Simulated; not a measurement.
# linear Cu chain: one bond drawn out, part 3 of 3

Aim: how does the conductance of a linear Cu chain fall as one bond is opened?

DFT PBEsol, plane waves, PAW; relaxation of a chain's period (the session's first sound run).

So far, conductance of the junction (G₀): step 4 (transmission between the leads, stretch of the bond -0.2 Å …) 1.12; step 8 (stretch of the bond 1.8 Å) 0.286; step 10 (stretch of the bond 2.5 Å) 0.0780; step 11 (stretch of the bond 3.3 Å, k-mesh 1×1×4) 0.0145; step 12 (stretch of the bond 4.2 Å, k-mesh 1×1×4) 0.00207.

## Step 15: The same system on other settings

This step: DFT PBEsol, plane waves, PAW; transmission of a junction in a chain; changed: scf.mixing.algorithm = "msr1", scf.mixing.beta = 0.7, scf.mixing.ndim = 8.

The atoms of the transmission run (1.2 Å) are kept and the input is varied, to see whether the result depends on it.

Contents of input.yaml:

```yaml
crystal:
  lattice:
    - [7.5, 0.0, 0.0]
    - [0.0, 7.5, 0.0]
    - [0.0, 0.0, 28.2635067948]
  atoms:
    - { symbol: Cu, position: [0.5, 0.5, 0.0] }
    - { symbol: Cu, position: [0.5, 0.5, 0.079795202] }
    - { symbol: Cu, position: [0.5, 0.5, 0.159590404] }
    - { symbol: Cu, position: [0.5, 0.5, 0.239385606] }
    - { symbol: Cu, position: [0.5, 0.5, 0.319180808] }
    - { symbol: Cu, position: [0.5, 0.5, 0.39897601] }
    - { symbol: Cu, position: [0.5, 0.5, 0.521228788] }
    - { symbol: Cu, position: [0.5, 0.5, 0.60102399] }
    - { symbol: Cu, position: [0.5, 0.5, 0.680819192] }
    - { symbol: Cu, position: [0.5, 0.5, 0.760614394] }
    - { symbol: Cu, position: [0.5, 0.5, 0.840409596] }
    - { symbol: Cu, position: [0.5, 0.5, 0.920204798] }
kpoints:
  mp_grid: { grid: [1, 1, 5] }
scf:
  occupations: { method: fermi_dirac, width: 0.05 }
  mixing: { algorithm: msr1, beta: 0.7, ndim: 8 }
hamiltonian:
  xc: pbesol
output:
  transmission:
    e_range: [-2, 2]
    de: 0.035
    kmesh: [1, 1]
    reduced_basis: true
    leads: [[11, 0]]
  dos: { projected: true, e_range: [-4, 3] }
  write_potential: true
  write_density: true
  volumetric_format: npy
```

Launch:

```
> dft run input.yaml --threads 4 --pin off --max-ram 8192MiB --backend cpu --events-out ev --progress --plain --runs-dir out
```

Wall time 52 s (4 threads of Arm Neoverse V1, shared host); peak memory 3 GiB; 3.2 min of CPU time.

This step gave:

```
energy at zero smearing                                      : -79035.7264 eV
transmission at the energy nearest the Fermi level, one spin : 0.6127
step of the lead's Hamiltonian                               : 1.6 meV
conductance of the lead as this run defines it               : 1.109 G₀
conductance of the junction                                  : 0.6305 G₀
```

Transmission, one spin against energy, zero at the Fermi level:

energy (eV), transmission, one spin and a bar:
```
   -2.000       0.13 
   -1.790       0.16 #
   -1.615       0.19 ##
   -1.405       0.22 ##
   -1.195       0.26 ####
   -0.985       0.34 #####
   -0.810       0.45 ########
   -0.600       0.67 ##############
   -0.390       0.79 #################
   -0.215       1.02 #######################
   -0.145       1.29 ##############################
   -0.005       0.61 #############
    0.205       0.63 #############
    0.415       0.65 #############
    0.590       0.66 ##############
    0.800       0.68 ##############
    1.010       0.70 ###############
    1.185       0.72 ###############
    1.395       0.75 ################
    1.605       0.78 #################
    1.815       0.81 ##################
```

It took 52 s against 52 s for the run it varies, and the conductance is 0.631 G₀ against 0.631 G₀.

The transmission at the energy nearest the Fermi level, one spin, channels at the energy nearest the Fermi level, one spin, step of the lead's Hamiltonian and conductance of the lead as this run defines it stay within 0.2 % plus 0.001 of the run it varies.

## Step 16: A repeat with changed settings: output.transmission.reduced_basis = false

This step: DFT PBEsol, plane waves, PAW; transmission of a junction in a chain; changed: output.transmission.reduced_basis = false.

input.yaml, as its differences from that of step 15:

```diff
@@ -22,3 +22,2 @@
   occupations: { method: fermi_dirac, width: 0.05 }
-  mixing: { algorithm: msr1, beta: 0.7, ndim: 8 }
 hamiltonian:
@@ -30,3 +29,3 @@
     kmesh: [1, 1]
-    reduced_basis: true
+    reduced_basis: false
     leads: [[11, 0]]
```

The job ended after 5.8 min (4 threads; peak memory 3.6 GiB; 23 min of CPU time).

This step gave:

```yaml
transmission_at_the_energy_nearest_the_fermi_level_one_spin: 0.6128
```

Table of transmission, one spin by energy, zero at the Fermi level:

| energy (eV) | transmission, one spin |
| --- | --- |
| -2.000 | 0.127 |
| -1.895 | 0.142 |
| -1.790 | 0.159 |
| -1.685 | 0.175 |
| -1.615 | 0.186 |
| -1.510 | 0.202 |
| -1.405 | 0.219 |
| -1.300 | 0.239 |
| -1.195 | 0.263 |
| -1.090 | 0.304 |
| -0.985 | 0.339 |
| -0.915 | 0.374 |
| -0.810 | 0.454 |
| -0.705 | 0.565 |
| -0.600 | 0.672 |
| -0.495 | 0.706 |
| -0.390 | 0.786 |
| -0.285 | 0.899 |
| -0.215 | 1.02 |
| -0.145 | 1.29 |
| -0.110 | 1.01 |
| -0.005 | 0.613 |
| 0.100 | 0.625 |
| 0.205 | 0.634 |
| 0.310 | 0.641 |
| 0.415 | 0.648 |
| 0.485 | 0.652 |
| 0.590 | 0.660 |
| 0.695 | 0.669 |
| 0.800 | 0.679 |
| 0.905 | 0.690 |
| 1.010 | 0.701 |
| 1.115 | 0.714 |
| 1.185 | 0.722 |
| 1.290 | 0.735 |
| 1.395 | 0.749 |
| 1.500 | 0.763 |
| 1.605 | 0.777 |
| 1.710 | 0.792 |
| 1.815 | 0.806 |
| 1.885 | 0.816 |

It took 5.8 min against 52 s for the run it varies, and the conductance is 0.631 G₀ against 0.631 G₀.

The transmission at the energy nearest the Fermi level, one spin, channels at the energy nearest the Fermi level, one spin, step of the lead's Hamiltonian and conductance of the lead as this run defines it stay within 0.2 % plus 0.001 of the run it varies.

## Step 17: Summary of results

```yaml
conductance_bond_stretched_by_minus_0p2_a: 1.12 G₀
conductance_bond_stretched_by_0p3_a: 1.09 G₀
conductance_bond_stretched_by_0p7_a: 0.932 G₀
conductance_bond_stretched_by_1p2_a: 0.631 G₀
conductance_bond_stretched_by_1p8_a: 0.286 G₀
conductance_bond_stretched_by_2p5_a: 0.0780 G₀
conductance_bond_stretched_by_3p3_a: 0.0145 G₀
conductance_bond_stretched_by_4p2_a: 0.00207 G₀
mean_slope_of_ln_g_over_the_4_widest_gaps: 2.06 per Å, one decade in 1.12 Å
```

What this shows: The conductance falls from 1.12 G₀ to 0.00207 G₀ as the bond goes from -0.2 to 4.2 Å of stretch. If the last points tunnel through a flat barrier, the slope of 2.06 per Å, fitted over the 4 widest gaps, answers to an apparent barrier of 4.0 eV; this is no work function, since the chain's confinement and orbital character enter. The other bonds were kept at the relaxed length, so the jump to contact of a real chain is absent. Transport is coherent and elastic here: the atoms are frozen, so scattering by vibrations plays no part. One term of the program's error estimate for a conductance, of a junction or of the perfect wire, reaches 40 % in this session. Conductances of a perfect chain off the multiples of half a G0 come from band edges within the thermal window; the square box also splits pairs of bands that an isolated chain keeps degenerate, which moves such edges. The lead's cell of one atom keeps the chain straight and evenly spaced; a zigzag or dimerised form may lie lower.

[Logs are printed without paths, hosts, clocks, repeated set-up lines and the standing remarks that a program may print on its own settings, such as how far it seeks lower states.]

[Hosts, paths, dates, database ids (printed as entryN), source tags and the programs' standing remarks are cut or masked in the printed files.]
